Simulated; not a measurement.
# The potential step between two gates: 1T-NiTe2 bilayer, AA

Two oppositely charged gates put a neutral stack in a displacement field D. The voltage between them is D/ε₀ times an electrical distance, shorter than the real one because the stack screens.

How it was computed: unnamed code, plane waves with PAW datasets (the program's set soft_2), PBE-D3(BJ); isolated slab, charged sheets 5 Å from the outer atoms behind model barriers, atoms held. Voltages count from the uncharged case.

```
  run  D/ε₀ (V/nm)  step in an electron's potential, upper less lower gate (eV)
run 1       −1.810                                                       −1.317
run 2        0.000                                                        0.000
run 3        0.905                                                        0.658
run 4        1.810                                                        1.317
run 5        2.714                                                        1.975
run 6        3.619                                                            ?
```

Q: Estimate the withheld value from the rows shown.

A least-squares line through the 5 rows shown has slope 0.7277 and intercept −0.0001; no row lies more than 0.001 eV off it. The size of the slope, 0.728 nm, is the electrical distance; the sheets are 1.791 nm apart, and screening reaches beyond the outer atoms. At 3.619 it gives 0.7277 × 3.619 + (−0.0001) = 2.633 eV, beyond the rows fitted. Rounding and scatter of the rows alone allow about ±0.001 eV there.

The run itself gives 2.633 eV: a miss of 0.000 eV, or 0.0 % of the value. Screening stays linear to within 1 % over this range.

Caveats: The gates are model sheets, not atoms. Spin-orbit coupling is left out, which changes the bands of elements this heavy.

Wall times in the study that this comes from, which may hold more runs than are used here (PBE-D3(BJ), NiTe2, 6 atoms, cutoff 420 eV), all on 4 threads of Arm Neoverse V1, shared host:

| run | k-mesh | runs | wall time |
| --- | --- | --- | --- |
| cell relaxation | 12×12×1 | 1 | 99 s |
| SCF, bands and DOS | 24×24×1 | 3 | 2.1 to 2.4 min each |
| SCF and bands | 24×24×1 | 3 | 2.3 to 2.4 min each |

[Logs are printed without paths, hosts, clocks, repeated set-up lines and the standing remarks that a program may print on its own settings, such as how far it seeks lower states.]
